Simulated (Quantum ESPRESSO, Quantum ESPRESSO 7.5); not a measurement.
# Thickness dependence of 1T-HfS2

Wanted: polarisability and band edges of 1T-HfS2, layer by layer.

Calculated with Quantum ESPRESSO 7.5; plane-wave DFT, PBE, GBRV ultrasoft pseudopotentials (geometry by pw.x at PBE-D3(BJ), GBRV ultrasoft).

**1. The starting structure**

The cell holds 3 atoms: 2 S and 1 Hf. Its edges and angles: a = 3.640 Å, b = 3.640 Å, c = 20.212 Å, α = 90.0°, β = 90.0°, γ = 120.0°. It derives from HfS2. Vacuum lies along c.

**2. Variable-cell relaxation, 1 layer**

Cell and atoms are relaxed with a D3(BJ) correction; only the in-plane cell moves (cell_dofree = 2Dxy), and the cutoff is raised for the stress.

Contents of n1.relax.in:

```
&control
  prefix = 'n1.relax'
  outdir = './out'
  pseudo_dir = './pseudo'
  nstep = 50
  forc_conv_thr = 0.0004
  calculation = 'vc-relax'
  etot_conv_thr = 1e-06
/
&system
  ibrav = 0
  nat = 3
  ntyp = 2
  ecutwfc = 50
  ecutrho = 250
  vdw_corr = 'grimme-d3'
  dftd3_version = 4
  occupations = 'smearing'
  smearing = 'fd'
  degauss = 0.004
/
&electrons
  conv_thr = 1e-09
  mixing_beta = 0.4
  electron_maxstep = 120
  mixing_mode = 'plain'
/
&ions
/
&cell
  cell_dofree = '2Dxy'
  press_conv_thr = 0.3
/
ATOMIC_SPECIES
  S   32.0600  s_pbe_v1.4.uspp.F.UPF
  Hf  178.4900  hf_pbe_v1.uspp.F.UPF
CELL_PARAMETERS angstrom
  3.64000000000000 0.00000000000000 0.00000000000000
  -1.82000000000000 3.15233246977536 0.00000000000000
  0.00000000000000 0.00000000000000 20.21215919074174
ATOMIC_POSITIONS crystal
  S   0.666666666667 0.333333333333 0.420538939941
  Hf  0.000000000000 0.000000000000 0.500000000000
  S   0.333333333333 0.666666666667 0.579461060059
K_POINTS automatic
  12 12 1 0 0 0
```

Command:

```sh
> OMP_NUM_THREADS=1 mpirun -n 4 pw.x -nk 4 -in n1.relax.in > n1.relax.out
```

Log:

```text
Program PWSCF v.7.5 starts
[citation notice left out]

     Parallel version (MPI & OpenMP), running on       4 processor cores
     Number of MPI processes:                 4
     Threads/MPI process:                     1

     MPI processes distributed on     1 nodes
[...]
Current dimensions of program PWSCF are:
     Max number of different atomic species (ntypx) = 10
     Max number of k-points (npk) =  40000
     Max angular momentum in pseudopotentials (lmaxx) =  4
     Message from routine setup:
     using ibrav=0 with symmetry is DISCOURAGED, use correct ibrav instead

     K-points division:     npool     =       4
     Subspace diagonalization in iterative solution of the eigenvalue problem:
     a serial algorithm will be used

     G-vector sticks info
     --------------------
     sticks:   dense  smooth     PW     G-vecs:    dense   smooth      PW
     Sum         817     649    199               104557    74811   12099

     Using Slab Decomposition

     bravais-lattice index     =            0
     lattice parameter (alat)  =       6.8786  a.u.
     unit-cell volume          =    1565.1022 (a.u.)^3
     number of atoms/cell      =            3
     number of atomic types    =            2
     number of electrons       =        24.00
     number of Kohn-Sham states=           16
     kinetic-energy cutoff     =      50.0000  Ry
     charge density cutoff     =     250.0000  Ry
     scf convergence threshold =      1.0E-09
     mixing beta               =       0.4000
     number of iterations used =            8  plain     mixing
     energy convergence thresh.=      1.0E-06
     force convergence thresh. =      4.0E-04
     press convergence thresh. =      3.0E-01
     Exchange-correlation= SLA  PW   PBE  PBE
                           (   1   4   3   4   0   0   0)
     nstep                     =           50

     celldm(1)=   6.878603  celldm(2)=   0.000000  celldm(3)=   0.000000
     celldm(4)=   0.000000  celldm(5)=   0.000000  celldm(6)=   0.000000

     crystal axes: (cart. coord. in units of alat)
               a(1) = (   1.000000   0.000000   0.000000 )
               a(2) = (  -0.500000   0.866025   0.000000 )
               a(3) = (   0.000000   0.000000   5.552791 )

     reciprocal axes: (cart. coord. in units 2 pi/alat)
               b(1) = (  1.000000  0.577350 -0.000000 )
               b(2) = (  0.000000  1.154701  0.000000 )
               b(3) = (  0.000000 -0.000000  0.180090 )

     PseudoPot. # 1 for S  read from file:
     ./pseudo/s_pbe_v1.4.uspp.F.UPF
     Pseudo is Ultrasoft + core correction, Zval =  6.0
     Generated by new atomic code, or converted to UPF format
     Using radial grid of  907 points,  6 beta functions with:
                l(1) =   0
                l(2) =   0
                l(3) =   1
                l(4) =   1
                l(5) =   2
                l(6) =   2
     Q(r) pseudized with  8 coefficients,  rinner =    1.300   1.300   1.300
                                                       1.300   1.300

     PseudoPot. # 2 for Hf read from file:
     ./pseudo/hf_pbe_v1.uspp.F.UPF
     Pseudo is Ultrasoft + core correction, Zval = 12.0
     Generated by new atomic code, or converted to UPF format
     Using radial grid of  921 points,  8 beta functions with:
                l(1) =   0
                l(2) =   0
                l(3) =   0
                l(4) =   1
                l(5) =   1
                l(6) =   2
                l(7) =   2
                l(8) =   3
     Q(r) pseudized with  6 coefficients,  rinner =    1.200   1.200   1.200
                                                       1.200   1.200   1.200
                                                       1.200

     atomic species   valence    mass     pseudopotential
     S                 6.00    32.06000     S ( 1.00)
     Hf               12.00   178.49000     Hf( 1.00)

     12 Sym. Ops., with inversion, found

   Cartesian axes

     site n.     atom                  positions (alat units)
         1        S      tau(   1) = (   0.5000000   0.2886751   2.3351648  )
         2        Hf     tau(   2) = (   0.0000000   0.0000000   2.7763955  )
         3        S      tau(   3) = (  -0.0000000   0.5773503   3.2176262  )

     --------------------------------------------
     DFT-D3 Dispersion Correction (3-body terms):
     --------------------------------------------
       Reference C6 values for interpolation:

         atom   Coordination number   C6
         S          0.000           268.01
         S          0.995           261.99
         S          1.990           251.62
         Hf         0.000          2882.48
         Hf         1.925          1560.77
         Hf         3.884           841.95

       Values used:

         atom   Coordination number  R0_AB[au]  C6      C8
         S          3.059            3.128    251.62  12327.26
         Hf         8.947            4.011    841.95 170130.07
         S          3.059            3.128    251.62  12327.26

         Molecular C6 ( Ry / a.u.^6 ) =      3680.30

     number of k points=    19  Fermi-Dirac smearing, width (Ry)=  0.0040
                       cart. coord. in units 2pi/alat
        k(    1) = (   0.0000000   0.0000000   0.0000000), wk =   0.0138889
        k(    2) = (   0.0000000   0.0962250   0.0000000), wk =   0.0833333
        k(    3) = (   0.0000000   0.1924501   0.0000000), wk =   0.0833333
        k(    4) = (   0.0000000   0.2886751   0.0000000), wk =   0.0833333
        k(    5) = (   0.0000000   0.3849002   0.0000000), wk =   0.0833333
        k(    6) = (   0.0000000   0.4811252   0.0000000), wk =   0.0833333
        k(    7) = (   0.0000000  -0.5773503   0.0000000), wk =   0.0416667
        k(    8) = (   0.0833333   0.1443376   0.0000000), wk =   0.0833333
        k(    9) = (   0.0833333   0.2405626   0.0000000), wk =   0.1666667
        k(   10) = (   0.0833333   0.3367877   0.0000000), wk =   0.1666667
[...]
k(   19) = (   0.3333333   0.5773503   0.0000000), wk =   0.0277778

     Dense  grid:   104557 G-vectors     FFT dimensions: (  36,  36, 200)

     Smooth grid:    74811 G-vectors     FFT dimensions: (  32,  32, 180)

     Estimated max dynamical RAM per process >     261.09 MB

     Estimated total dynamical RAM >     967.76 MB

     Check: negative core charge=   -0.000005

     Initial potential from superposition of free atoms

     starting charge      21.9999, renormalised to      24.0000

     negative rho (up, down):  1.184E-01 0.000E+00
     Starting wfcs are   21 randomized atomic wfcs

[...]
NEW-OLD atomic charge density approx. for the potential
     New effective cutoffs (rho, wfc):  255.82   51.19

     Check: negative core charge=   -0.000004

     negative rho (up, down):  1.172E-01 0.000E+00

     total cpu time spent up to now is       76.3 secs

     per-process dynamical memory:   104.6 Mb

[...]
!    total energy              =    -207.56085331 Ry
[...]
Total force =     0.004108     Total SCF correction =     0.000055
[...]
number of bfgs steps    =   3
[...]
new trust radius        =       0.0074494867 bohr
[...]
!    total energy              =    -207.56089642 Ry
[...]
Total force =     0.001678     Total SCF correction =     0.000004
[...]
number of bfgs steps    =   4
[...]
new trust radius        =       0.0081944354 bohr
[...]
!    total energy              =    -207.56095714 Ry
[...]
Total force =     0.000264     Total SCF correction =     0.000006
[...]
number of bfgs steps    =   5
[...]
new trust radius        =       0.0122916531 bohr
[...]
!    total energy              =    -207.56102706 Ry
[...]
Total force =     0.001492     Total SCF correction =     0.000001
[...]
number of bfgs steps    =   6
[...]
new trust radius        =       0.0184374796 bohr
[...]
!    total energy              =    -207.56109123 Ry
[...]
Total force =     0.001742     Total SCF correction =     0.000011
[...]
number of bfgs steps    =   7
[...]
new trust radius        =       0.0121555865 bohr
[...]
!    total energy              =    -207.56110864 Ry
[...]
Total force =     0.000836     Total SCF correction =     0.000003
[...]
number of bfgs steps    =   8
[...]
new trust radius        =       0.0012609527 bohr
[...]
!    total energy              =    -207.56110989 Ry
[...]
Total force =     0.000269     Total SCF correction =     0.000002
[...]
number of bfgs steps    =   9
[...]
new trust radius        =       0.0008889161 bohr
[...]
Self-consistent Calculation

     iteration #  1     ecut=    50.00 Ry     beta= 0.40
     Davidson diagonalization with overlap
     ethr =  1.00E-06,  avg # of iterations =  2.0

     Threshold (ethr) on eigenvalues was too large:
     Diagonalizing with lowered threshold

     Davidson diagonalization with overlap
     ethr =  4.16E-10,  avg # of iterations =  4.8

     negative rho (up, down):  1.169E-01 0.000E+00

     total cpu time spent up to now is      225.6 secs

     total energy              =    -207.56111003 Ry
     estimated scf accuracy    <       0.00000009 Ry

[...]
iteration #  6     ecut=    50.00 Ry     beta= 0.40
[...]
negative rho (up, down):  1.169E-01 0.000E+00

[...]
End of self-consistent calculation

          k = 0.0000 0.0000 0.0000 (  9391 PWs)   bands (ev):

   -64.3240 -32.9893 -32.8784 -32.8784 -15.2607 -13.8621  -6.4984  -5.0063
    -5.0063  -3.3266  -2.4127  -2.4127  -0.3132  -0.3132   0.4002   2.7872

          k =-0.0000 0.0967 0.0000 (  9379 PWs)   bands (ev):

   -64.3236 -32.9867 -32.8919 -32.8814 -15.1797 -13.8674  -6.4085  -5.1902
    -4.9645  -3.1522  -2.9221  -2.6112  -0.2911  -0.0620   0.5559   2.8488

          k =-0.0000 0.1935 0.0000 (  9351 PWs)   bands (ev):

   -64.3224 -32.9796 -32.9287 -32.8897 -14.9520 -13.8807  -6.1678  -5.5118
    -4.8624  -3.9228  -2.9901  -2.9158  -0.4566   0.4574   0.9183   2.4996

          k =-0.0000 0.2902 0.0000 (  9307 PWs)   bands (ev):

   -64.3207 -32.9795 -32.9686 -32.9010 -14.6271 -13.8910  -6.0170  -5.6527
    -4.8136  -4.7664  -3.3006  -2.9641  -0.7335   0.9687   1.2857   2.6563

          k =-0.0000 0.3869 0.0000 (  9320 PWs)   bands (ev):

   -64.3190 -33.0279 -32.9596 -32.9122 -14.3110 -13.8581  -6.4247  -5.6267
    -4.9349  -4.7462  -3.4452  -3.3034  -0.9674   1.3762   1.6006   3.3326

          k =-0.0000 0.4837 0.0000 (  9358 PWs)   bands (ev):

   -64.3178 -33.0634 -32.9524 -32.9205 -14.1598 -13.7223  -6.9517  -5.5400
    -4.7854  -4.7168  -3.6366  -3.4649  -1.1041   1.6697   1.8143   3.7914

[...]
the Fermi energy is    -1.8084 ev

!    total energy              =    -207.56111006 Ry
     estimated scf accuracy    <          6.7E-13 Ry
     smearing contrib. (-TS)   =      -0.00000005 Ry
     internal energy E=F+TS    =    -207.56111001 Ry

     The total energy is F=E-TS. E is the sum of the following terms:
     one-electron contribution =    -754.30270687 Ry
     hartree contribution      =     376.54736996 Ry
     xc contribution           =     -92.65015491 Ry
     ewald contribution        =     262.89441531 Ry
     DFT-D3 Dispersion         =      -0.05003352 Ry

     convergence has been achieved in   6 iterations

     negative rho (up, down):  1.169E-01 0.000E+00

     Forces acting on atoms (cartesian axes, Ry/au):

     atom    1 type  1   force =    -0.00000000    0.00000000   -0.00000545
     atom    2 type  2   force =    -0.00000000    0.00000000    0.00000000
     atom    3 type  1   force =     0.00000000    0.00000000    0.00000545

     Total force =     0.000008     Total SCF correction =     0.000000

     Computing stress (Cartesian axis) and pressure

     negative rho (up, down):  1.169E-01 0.000E+00
          total   stress  (Ry/bohr**3)                   (kbar)     P=        0.12
  -0.00000003   0.00000000   0.00000000           -0.01        0.00        0.00
   0.00000000  -0.00000003   0.00000000            0.00       -0.01        0.00
  -0.00000000  -0.00000000   0.00000260           -0.00       -0.00        0.38

     Energy error            =      1.7E-07 Ry
     Gradient error          =      5.4E-06 Ry/Bohr
     Cell gradient error     =      5.1E-03 kbar

     bfgs converged in  11 scf cycles and  10 bfgs steps
     (criteria: energy <  1.0E-06 Ry, force <  4.0E-04 Ry/Bohr, cell <  3.0E-01 kbar)

     End of BFGS Geometry Optimization

     Final enthalpy           =    -207.5611100603 Ry

     File ./out/n1.relax.bfgs deleted, as requested
Begin final coordinates
     new unit-cell volume =   1548.63295 a.u.^3 (   229.48373 Ang^3 )
     density =      1.75552 g/cm^3

CELL_PARAMETERS (angstrom)
   3.620797830   0.000000000   0.000000000
  -1.810398915   3.135702903   0.000000000
   0.000000000   0.000000000  20.212159191

ATOMIC_POSITIONS (crystal)
S                0.6666666667        0.3333333333        0.4281716634
Hf              -0.0000000000       -0.0000000000        0.5000000000
S                0.3333333333        0.6666666667        0.5718283366
End final coordinates

[...]
Final scf calculation at the relaxed structure.
     The G-vectors are recalculated for the final unit cell
     Results may differ from those at the preceding step.

     G-vector sticks info
     --------------------
     sticks:   dense  smooth     PW     G-vecs:    dense   smooth      PW
     Sum         805     649    199               103273    74139   11931

     Using Slab Decomposition

     bravais-lattice index     =            0
     lattice parameter (alat)  =       6.8786  a.u.
     unit-cell volume          =    1548.6330 (a.u.)^3
     number of atoms/cell      =            3
     number of atomic types    =            2
     number of electrons       =        24.00
     number of Kohn-Sham states=           16
```

Run time: 4.6 min. Hardware: 4 MPI ranks of Arm Neoverse V1, shared host; peak memory 1.1 GiB; 18 min of CPU time.

Step by step:

| step | energy less that of the first step (eV) | largest force (eV/Å) | volume (Å³) |
| --- | --- | --- | --- |
| 1 | 0.0000 | 1.7795 | 231.92 |
| 2 | -0.1321 | 1.3663 | 230.37 |
| 3 | -0.2347 | 0.8760 | 228.73 |
| 4 | -0.2976 | 0.0747 | 226.44 |
| 5 | -0.2982 | 0.0305 | 226.55 |
| 6 | -0.2990 | 0.0048 | 226.96 |
| 7 | -0.3000 | 0.0271 | 227.67 |
| 8 | -0.3009 | 0.0317 | 228.75 |
| 9 | -0.3011 | 0.0152 | 229.45 |
| 10 | -0.3011 | 0.0049 | 229.51 |
| 11 | -0.3011 | 0.0001 | 229.48 |
| 12 | -0.3016 | 0.0001 | 229.48 |

| cell as run | before | after | change |
| --- | --- | --- | --- |
| a (Å) | 3.640 | 3.621 | -0.5 % |
| b (Å) | 3.640 | 3.621 | -0.5 % |

The atoms that moved most (Å, along periodic axes as changes of fractional coordinates times the final cell, across vacuum about the mean position):

| atom | dx | dy | dz | length |
| --- | --- | --- | --- | --- |
| S3 | 0.000 | 0.000 | -0.154 | 0.154 |
| S1 | 0.000 | 0.000 | 0.154 | 0.154 |

The relaxed structure:

```xyz
3
Lattice="3.6208 0.0000 0.0000 -1.8104 3.1357 0.0000 0.0000 0.0000 20.2122" Properties=species:S:1:pos:R:3
S     1.8104    1.0452    8.6543
Hf    0.0000    0.0000   10.1061
S     0.0000    2.0905   11.5579
```

 The last row is no step: it is a fresh SCF in the final cell with a new plane-wave basis, -0 meV from the row before.

Read from the output:

```
free energy  : -2824.0133 eV
Fermi energy : -1.809 eV
```

[end of part 1 of 7]

[Logs are printed without paths, hosts, clocks, repeated set-up lines and the standing remarks that a program may print on its own settings, such as how far it seeks lower states.]

[Hosts, paths, dates, database ids (printed as entryN), source tags and the programs' standing remarks are cut or masked in the printed files.]

[Maps of the electrostatic potential energy from the unnamed code leave out the sawtooth potential of an applied field or a dipole correction, so their vacuum need not be flat; planar profiles and work functions include it.]
